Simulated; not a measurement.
# BaPbO3 (model cell, started as cubic perovskite with Pb in the octahedra): a soft mode frozen in, part 2 of 3

Aim: this structure of BaPbO3 (model cell, started as cubic perovskite with Pb in the octahedra) is to be tested for unstable modes, and one is followed downhill.

DFT PBEsol, scalar-relativistic, plane waves, PAW; PAW set soft_1.

So far, highest frequency on the path or at a solved wavevector (cm⁻¹): step 2 (the dispersion) 660. Also lowest frequency on the path (cm⁻¹): step 2 -163.

The structure was built from a prototype and need not be the compound's stable phase.

### 4. The mode frozen in, largest atomic shift 0.32 Å

The atoms are moved along the unstable eigenvector, the largest shift by 0.32 Å, with the cell fixed.

Input file input.yaml:

```yaml
crystal:
  lattice:
    - [4.2810551391, 4.2810551391, 0.0]
    - [4.2810551391, 0.0, 4.2810551391]
    - [4.2810551391, 0.0, -4.2810551391]
  atoms:
    - { symbol: Ba, position: [0.0, 0.0, 1.0] }
    - { symbol: Ba, position: [0.0, 0.5, 0.5] }
    - { symbol: Pb, position: [0.5, 0.25, 0.75] }
    - { symbol: Pb, position: [0.5, 0.75, 0.25] }
    - { symbol: O, position: [0.4471452334, 0.5, 0.5] }
    - { symbol: O, position: [0.5528547666, 0.0, 0.0] }
    - { symbol: O, position: [0.0, 0.0528547666, 0.5] }
    - { symbol: O, position: [0.0, 0.4471452334, 0.0] }
    - { symbol: O, position: [0.5528547666, -0.0528547666, 0.5] }
    - { symbol: O, position: [0.4471452334, 0.5528547666, 0.0] }
kpoints:
  mp_grid: { grid: [8, 8, 8] }
hamiltonian:
  xc: pbesol
  pseudopotentials: { kind: paw, paw: { folder: soft_1 }, xc_functional: pbe }
scf:
  occupations: { method: methfessel_paxton, width: 0.2 }
output:
  forces: true
  stress: true
  eigenvalues: true
```

Run with:

```
> dft run input.yaml --threads 4 --pin off --max-ram 16384MiB --backend cpu --events-out ev --progress --plain --runs-dir out
```

Numbers of over 12 decimals in the logs are rounded to 6 here.

Log:

```text
[...]
Crystal: 10 atoms, lattice volume = 156.922 Å³
Basis set: ecut = 420 eV, 3119 PW (Γ), exchange–correlation on 90×90×90 points (8 copies of the dense FFT grid, shifted against one another)
Bands: 52, of which v1, the nominal top of the filled ones, is band 42 counted from 1 (41 counted from 0)
Symmetry: 12 space group operations
[...]
k-points: 65 of 512
[...]
k-point 0: bands = [... 38 lower, 8.7157, 8.7157, 8.9085, 8.9085, 9.2134, 13.7614, 14.0478, 14.0478, ... 4 higher]
  k-point 1: bands = [... 38 lower, 8.6681, 8.6681, 8.7420, 8.7420, 9.3559, 13.7237, 14.1487, 14.1487, ... 4 higher]
  k-point 2: bands = [... 38 lower, 8.4672, 8.4672, 8.6286, 8.6286, 9.8591, 13.3784, 14.5219, 14.5219, ... 4 higher]
  k-point 64: bands = [... 38 lower, 8.2881, 8.3964, 8.4702, 8.8794, 12.2816, 12.7470, 15.6046, 15.8825, ... 4 higher]
[key lines of the parts left out:]
SCF converged after 9 iterations
Free energy (F): -38607.268467 eV
Fermi energy:    8.974042 eV
P = ⅓ Tr σ = -0.1209 GPa (-1.209 kbar)
```

Run time: 11 s. Hardware: 4 threads of Arm Neoverse V1, shared host; peak memory 0.78 GiB.

This step gave:

```
pressure                         : -0.1209 GPa
gap on the k-mesh                : 0.2717 eV
energy from the undistorted cell : -27.05 meV/atom
```

The energy, extrapolated to zero smearing, is -27.05 meV/atom against the undistorted cell.

The run ends at a pressure of -0.12 GPa, with forces up to 0.11 eV/Å.

### 5. Energy along the mode, all amplitudes (two of the runs are shown above)

An imaginary frequency means negative curvature, so the energy should fall and then rise again as anharmonic terms take over.

This step gave:

| Quantity | Value |
| --- | --- |
| depth at the lowest point sampled | 27.05 meV/atom |
| largest atomic shift at that point | 0.32 Å |

Energy from the parent against largest atomic shift:

| largest atomic shift (Å) | energy from the parent (meV/atom) |
| --- | --- |
| 0.000 | 0 |
| 0.040 | -0.701 |
| 0.080 | -2.75 |
| 0.140 | -7.98 |
| 0.220 | -17.2 |
| 0.320 | -27.1 |
| 0.450 | -23.0 |
| 0.600 | 36.9 |

Displacement at unit largest shift by atom:

| atom | x (Å) | y (Å) | z (Å) | size |
| --- | --- | --- | --- | --- |
| Ba1 | 0.000 | 0.000 | 0.000 | 0.000 |
| Ba2 | 0.000 | 0.000 | 0.000 | 0.000 |
| Pb3 | 0.000 | 0.000 | 0.000 | 0.000 |
| Pb4 | 0.000 | 0.000 | 0.000 | 0.000 |
| O5 | -0.707 | -0.707 | 0.000 | 1.000 |
| O6 | 0.707 | 0.707 | 0.000 | 1.000 |
| O7 | 0.707 | 0.000 | 0.707 | 1.000 |
| O8 | -0.707 | 0.000 | -0.707 | 1.000 |
| O9 | 0.000 | 0.707 | -0.707 | 1.000 |
| O10 | 0.000 | -0.707 | 0.707 | 1.000 |

The lowest of the steps tried is at 0.32 Å, 27.1 meV/atom below the parent; the bottom of the well need not coincide with a step.

### 6. Relaxation from the frozen mode

Starting from the lowest point found, all atoms and the cell are let go, so that strain and other modes of the same symmetry can join in.

Edit input.yaml of step 4 so:

```diff
@@ -27 +27,6 @@
   eigenvalues: true
+relax:
+  adjacent_minimum: "off"
+  f_tol: 0.002
+  max_steps: 120
+  cell: { stress_tol: 0.03 }
```

Log:

```text
[...]
Crystal: 10 atoms, lattice volume = 156.922 Å³
Basis set: ecut = 420 eV, 3119 PW (Γ), exchange–correlation on 90×90×90 points (8 copies of the dense FFT grid, shifted against one another)
Bands: 52, of which v1, the nominal top of the filled ones, is band 42 counted from 1 (41 counted from 0)
Symmetry: 12 space group operations
[...]
k-points: 65 of 512
[...]
SCF iter   1: F=—  HF=-38610.615990 eV  |F-HF|=—  |Δ(HF+E_count)|=         —  Δρ=5.90e-2  dr2=8.46e0  ethr=3.10e-3  ⟨swp⟩=14.0  Hψ=20625  notcnv=0
[...]
SCF iter   9: F=-38607.268467 eV  HF=-38607.268467 eV  |F-HF|=3.37e-9  |Δ(HF+E_count)|=   1.60e-7  S|Δr|=    0.00e0  Δρ=2.76e-6  dr2=1.45e-8  ethr=1.19e-10  ⟨swp⟩=19.2  Hψ=24396  notcnv=0
SCF 1 converged in 9 iterations: F = -38607.268467 eV  dr2 = 1.45e-8
[...]
relax step   1: F+E_penalty+E_count = -38607.26846691 eV  Δ(F+E_penalty+E_count) = +0.000e0 eV  max|allowed force component| = 7.535e-2 eV/Å  Δτ_max = 0.0000 Å  P = -0.121 GPa  Ω = 156.922 Å³  (9 SCF iters, dr2 threshold 1.00e-7 eV, accepted)
Crystal: 10 atoms, lattice volume = 155.512 Å³
Basis set: ecut = 420 eV, 3011 PW (Γ), exchange–correlation on 90×90×90 points (8 copies of the dense FFT grid, shifted against one another)
[...]
SCF iter   5: F=-38607.289787 eV  HF=-38607.289787 eV  |F-HF|=1.34e-7  |Δ(HF+E_count)|=   6.50e-6  S|Δr|=    0.00e0  Δρ=2.43e-5  dr2=5.79e-7  ethr=1.19e-9  ⟨swp⟩=10.3  Hψ=21970  notcnv=0
SCF 2 converged in 5 iterations: F = -38607.289787 eV  dr2 = 5.79e-7
[...]
relax step   2: F+E_penalty+E_count = -38607.28978693 eV  Δ(F+E_penalty+E_count) = -2.132e-2 eV  max|allowed force component| = 4.927e-2 eV/Å  Δτ_max = 0.0439 Å  P = +0.728 GPa  Ω = 155.512 Å³  energy of the carried Pulay correction = +2.892e-3 eV  (5 SCF iters, dr2 threshold 1.00e-6 eV, accepted)
Crystal: 10 atoms, lattice volume = 156.930 Å³
Basis set: ecut = 420 eV, 3053 PW (Γ), exchange–correlation on 90×90×90 points (8 copies of the dense FFT grid, shifted against one another)
[...]
SCF iter   5: F=-38607.302467 eV  HF=-38607.302468 eV  |F-HF|=4.04e-7  |Δ(HF+E_count)|=   3.93e-7  S|Δr|=    0.00e0  Δρ=2.09e-5  dr2=4.98e-7  ethr=1.19e-9  ⟨swp⟩=11.4  Hψ=19286  notcnv=0
SCF 3 converged in 5 iterations: F = -38607.302467 eV  dr2 = 4.98e-7
relax step   3: F+E_penalty+E_count = -38607.30246713 eV  Δ(F+E_penalty+E_count) = -1.268e-2 eV  max|allowed force component| = 2.768e-2 eV/Å  Δτ_max = 0.0052 Å  P = -0.257 GPa  Ω = 156.930 Å³  energy of the carried Pulay correction = -1.662e-5 eV  (5 SCF iters, dr2 threshold 1.00e-6 eV, accepted)
[...]
relax step   4: F+E_penalty+E_count = -38607.30557869 eV  Δ(F+E_penalty+E_count) = -3.112e-3 eV  max|allowed force component| = 3.714e-3 eV/Å  Δτ_max = 0.0160 Å  P = +0.111 GPa  Ω = 156.487 Å³  energy of the carried Pulay correction = +8.875e-4 eV  (5 SCF iters, dr2 threshold 4.28e-7 eV, accepted)
[...]
relax step   5: F+E_penalty+E_count = -38607.30538931 eV  Δ(F+E_penalty+E_count) = +1.894e-4 eV  max|allowed force component| = 7.193e-5 eV/Å  Δτ_max = 0.0016 Å  P = +0.001 GPa  Ω = 156.624 Å³  energy of the carried Pulay correction = +6.074e-4 eV  (4 SCF iters, dr2 threshold 5.22e-8 eV, accepted)
[...]
relax step   6: F+E_penalty+E_count = -38607.30571129 eV  Δ(F+E_penalty+E_count) = -3.220e-4 eV  max|allowed force component| = 3.146e-4 eV/Å  Δτ_max = 0.0000 Å  P = +0.001 GPa  Ω = 156.624 Å³  stress off target by 6.85e-2 GPa  SCF on the basis re-selected at this cell (its energy is not comparable with the rows above)  (5 SCF iters)
[...]
relax step   7: F+E_penalty+E_count = -38607.30574139 eV  Δ(F+E_penalty+E_count) = -3.010e-5 eV  max|allowed force component| = 2.711e-8 eV/Å  Δτ_max = 0.0003 Å  P = -0.001 GPa  Ω = 156.620 Å³  energy of the carried Pulay correction = +1.257e-6 eV  (4 SCF iters, dr2 threshold 1.17e-8 eV, accepted)
[...]
SCF iter   4: F=-38607.305793 eV  HF=-38607.305793 eV  |F-HF|=8.73e-11  |Δ(HF+E_count)|=   2.99e-8  S|Δr|=    0.00e0  Δρ=1.72e-7  dr2=2.53e-11  ethr=1.00e-12  ⟨swp⟩=10.2  Hψ=21735  notcnv=0
SCF 8 converged in 4 iterations: F = -38607.305793 eV  dr2 = 2.53e-11
relax step   8: F+E_penalty+E_count = -38607.30579322 eV  Δ(F+E_penalty+E_count) = -5.182e-5 eV  max|allowed force component| = 1.176e-5 eV/Å  Δτ_max = 0.0000 Å  P = -0.001 GPa  Ω = 156.620 Å³  stress off target by 6.57e-3 GPa  SCF on the basis re-selected at this cell (its energy is not comparable with the rows above)  (4 SCF iters)
[...]
SCF converged after 4 iterations
[...]
Free energy (F): -38607.305793 eV
[...]
Internal energy: -38607.329832 eV  (E = F + TS)
E sigma→0 (E₀):  -38607.311803 eV
Entropy (-TS):   0.024039 eV (2.404 meV/atom)
Fermi energy:    8.978893 eV
[...]
--- Forces (eV/Å), atoms counted from 1 ---
  atom   1  Ba    -0.00000000    -0.00000000     0.00000000
  atom   2  Ba     0.00000000     0.00000000    -0.00000000
  atom   3  Pb     0.00000000     0.00000000     0.00000000
  atom   4  Pb    -0.00000000     0.00000000     0.00000000
  atom   5  O      0.00001176     0.00001176     0.00000000
  atom   6  O     -0.00001176    -0.00001176     0.00000000
  atom   7  O     -0.00001176     0.00000000    -0.00001176
  atom   8  O      0.00001176    -0.00000000     0.00001176
  atom   9  O     -0.00000000    -0.00001176     0.00001176
  atom  10  O      0.00000000     0.00001176    -0.00001176
  max |Σ_I F_I| component: 5.78e-18 eV/Å
--- Stress (GPa, compression-positive) ---
       -0.001204       0.002681       0.002681
        0.002681      -0.001204      -0.002681
        0.002681      -0.002681      -0.001204
  P = ⅓ Tr σ = -0.0012 GPa (-0.012 kbar)
--- Band table (eV; the first three rows and the last of 65) ---
  k-point 0: bands = [... 38 lower, 8.5698, 8.5698, 8.8875, 8.8875, 9.2888, 13.5405, 14.2195, 14.2195, ... 6 higher]
  k-point 1: bands = [... 38 lower, 8.5460, 8.5460, 8.7252, 8.7252, 9.4453, 13.5107, 14.3010, 14.3010, ... 6 higher]
  k-point 2: bands = [... 38 lower, 8.4488, 8.4488, 8.5016, 8.5016, 9.9289, 13.2018, 14.6402, 14.6402, ... 6 higher]
  k-point 64: bands = [... 38 lower, 8.3386, 8.4071, 8.4390, 8.9124, 12.1411, 12.5968, 15.5812, 15.9880, ... 6 higher]
--- Relaxed structure (6 steps of the walk, 6 accepted, 2 SCFs on fresh bases) ---
  F+E_penalty+E_count = -38607.30579322 eV   max|allowed force component| = 1.176e-5 eV/Å   (the final SCF, on the basis selected at the relaxed cell)
  cell:  # Å, volume = 156.6202 Å³
    - [4.311276, 4.311276, 0.0]
    - [4.311276, 1.3877787807814457e-17, 4.311276]
    - [4.245853, 0.065422, -4.245853]
  atoms:
    - { symbol: Ba, position: [8.673617379884035e-19, -5.551115123125783e-17, 1.000000] }
    - { symbol: Ba, position: [-5.827586677109586e-19, 0.500000, 0.500000] }
    - { symbol: Pb, position: [0.500000, 0.250000, 0.750000] }
    - { symbol: Pb, position: [0.500000, 0.750000, 0.250000] }
    - { symbol: O, position: [0.436606, 0.500000, 0.500000] }
    - { symbol: O, position: [0.563394, -4.638583023556007e-19, 4.783766825415655e-19] }
    - { symbol: O, position: [1.3010426069826053e-18, 0.063394, 0.500000] }
    - { symbol: O, position: [0.0, 0.436606, 0.0] }
    - { symbol: O, position: [0.563394, -0.063394, 0.500000] }
    - { symbol: O, position: [0.436606, 0.563394, 0.0] }
```

Wall time 75 s (4 threads); peak memory 0.81 GiB.

Step by step:

| step | energy less that of the first step (eV) | largest force component (eV/Å) | pressure (GPa) | volume (Å³) |
| --- | --- | --- | --- | --- |
| 1 | 0.0000 | 0.0753 | -0.12 | 156.92 |
| 2 | -0.0213 | 0.0493 | 0.73 | 155.51 |
| 3 | -0.0340 | 0.0277 | -0.26 | 156.93 |
| 4 | -0.0371 | 0.0037 | 0.11 | 156.49 |
| 5 | -0.0369 | 0.0001 | 0.00 | 156.62 |
| 6* | -0.0372 | 0.0003 | 0.00 | 156.62 |
| 7 | -0.0373 | 0.0000 | 0.00 | 156.62 |
| 8* | -0.0373 | 0.0000 | 0.00 | 156.62 |

Relaxation steps marked * repeat the geometry before them on a plane-wave basis chosen anew for their cell, so energy and pressure can jump there.

Forces are held to the 12 operations that the run works with; a distortion that breaks them can't arise in this run.

| conventional cell, symmetrised | before | after | change |
| --- | --- | --- | --- |
| a (Å) | 6.054 | 6.097 | +0.7 % |
| b (Å) | 6.054 | 6.097 | +0.7 % |
| c (Å) | 14.830 | 14.595 | -1.6 % |
| volume (Å³/atom) | 15.69 | 15.66 | -0.2 % |

The atoms that moved most (Å, as changes of fractional coordinates times the final cell):

| atom | dx | dy | dz | length |
| --- | --- | --- | --- | --- |
| O5 | -0.045 | -0.045 | 0.000 | 0.064 |
| O8 | -0.045 | 0.000 | -0.045 | 0.064 |
| O10 | 0.000 | -0.045 | 0.045 | 0.064 |
| O7 | 0.045 | 0.000 | 0.045 | 0.064 |
| O6 | 0.045 | 0.045 | 0.000 | 0.064 |
| O9 | 0.000 | 0.045 | -0.045 | 0.064 |

The relaxed structure:

```cif
data_structure
_symmetry_space_group_name_H-M 'P 1'
_symmetry_Int_Tables_number 1
_cell_length_a 6.0971
_cell_length_b 6.0971
_cell_length_c 6.0049
_cell_angle_alpha 90.000
_cell_angle_beta 59.491
_cell_angle_gamma 60.000
_cell_volume 156.62
loop_
_atom_site_label
_atom_site_type_symbol
_atom_site_fract_x
_atom_site_fract_y
_atom_site_fract_z
_atom_site_occupancy
Ba1 Ba 0.00000 0.00000 0.00000 1
Ba2 Ba 0.00000 0.50000 0.50000 1
Pb3 Pb 0.50000 0.25000 0.75000 1
Pb4 Pb 0.50000 0.75000 0.25000 1
O5 O 0.43661 0.50000 0.50000 1
O6 O 0.56339 0.00000 0.00000 1
O7 O 0.00000 0.06339 0.50000 1
O8 O 0.00000 0.43661 0.00000 1
O9 O 0.56339 0.93661 0.50000 1
O10 O 0.43661 0.56339 0.00000 1
```

Numbers from this step:

| Quantity | Value |
| --- | --- |
| pressure | -0.001204 GPa |
| volume per atom | 15.66 Å³ |
| gap on the k-mesh | 0.3280 eV |

The distorted start has space group R-3c; the relaxation ends in R-3c.

### 7. The new phase in its own primitive cell

The relaxed structure is symmetrised, reduced to its primitive cell and relaxed tightly, as its phonons need.

Input file input.yaml:

```yaml
crystal:
  lattice:
    - [3.0485321433, 1.7600708536, 4.8649178829]
    - [-3.0485321433, 1.7600708536, 4.8649178829]
    - [0.0, -3.5201417071, 4.8649178829]
  atoms:
    - { symbol: Ba, position: [0.75, 0.75, 0.75] }
    - { symbol: Ba, position: [0.25, 0.25, 0.25] }
    - { symbol: Pb, position: [0.5, 0.5, 0.5] }
    - { symbol: Pb, position: [0.0, 0.0, 0.0] }
    - { symbol: O, position: [0.6866062664, 0.25, 0.8133937336] }
    - { symbol: O, position: [0.3133937336, 0.75, 0.1866062664] }
    - { symbol: O, position: [0.8133937336, 0.6866062664, 0.25] }
    - { symbol: O, position: [0.1866062664, 0.3133937336, 0.75] }
    - { symbol: O, position: [0.25, 0.8133937336, 0.6866062664] }
    - { symbol: O, position: [0.75, 0.1866062664, 0.3133937336] }
kpoints:
  mp_grid: { grid: [6, 6, 6] }
hamiltonian:
  xc: pbesol
  pseudopotentials: { kind: paw, paw: { folder: soft_1 }, xc_functional: pbe }
scf:
  occupations: { method: fixed }
output:
  forces: true
  stress: true
  eigenvalues: true
relax:
  adjacent_minimum: "off"
  f_tol: 0.001
  max_steps: 60
  cell: { stress_tol: 0.01 }
```

Log:

```text
[...]
Crystal: 10 atoms, lattice volume = 156.620 Å³
Basis set: ecut = 420 eV, 3053 PW (Γ), exchange–correlation on 90×90×90 points (8 copies of the dense FFT grid, shifted against one another)
Bands: 52, of which v1, the nominal top of the filled ones, is band 42 counted from 1 (41 counted from 0)
Symmetry: 12 space group operations
[...]
k-points: 32 of 216
[...]
- { symbol: Ba, position: [0.25, 0.25, 0.25] }
    - { symbol: Pb, position: [0.5, 0.5, 0.5] }
    - { symbol: Pb, position: [0, 0, 0] }
    - { symbol: O, position: [0.686632, 0.250000, 0.813368] }
    - { symbol: O, position: [0.313368, 0.75, 0.186632] }
    - { symbol: O, position: [0.813368, 0.686632, 0.250000] }
    - { symbol: O, position: [0.186632, 0.313368, 0.750000] }
    - { symbol: O, position: [0.250000, 0.813368, 0.686632] }
    - { symbol: O, position: [0.75, 0.186632, 0.313368] }
[key lines of the parts left out:]
SCF converged after 4 iterations
Free energy (F): -38607.314206 eV
Fermi energy:    8.958768 eV
P = ⅓ Tr σ = 0.0012 GPa (0.012 kbar)
```

Wall time 21 s (4 threads); peak memory 0.67 GiB; 79 s of CPU time.

Little changed from the start: no atom moved by 0.005 Å and no cell edge by 0.1 %.

Numbers from this step:

- pressure: 0.001228 GPa
- gap on the k-mesh: 0.3269 eV
- volume per atom: 15.67 Å³
- direct gap on mesh: 0.4004 eV

The largest force component left is 0.11 meV/Å and the pressure is 0.001 GPa, within the tolerances set. The cell now holds 15.67 Å³/atom.

[end of part 2 of 3]

[Logs are printed without paths, hosts, clocks, repeated set-up lines and the standing remarks that a program may print on its own settings, such as how far it seeks lower states.]

[Hosts, paths, dates, database ids (printed as entryN), source tags and the programs' standing remarks are cut or masked in the printed files.]
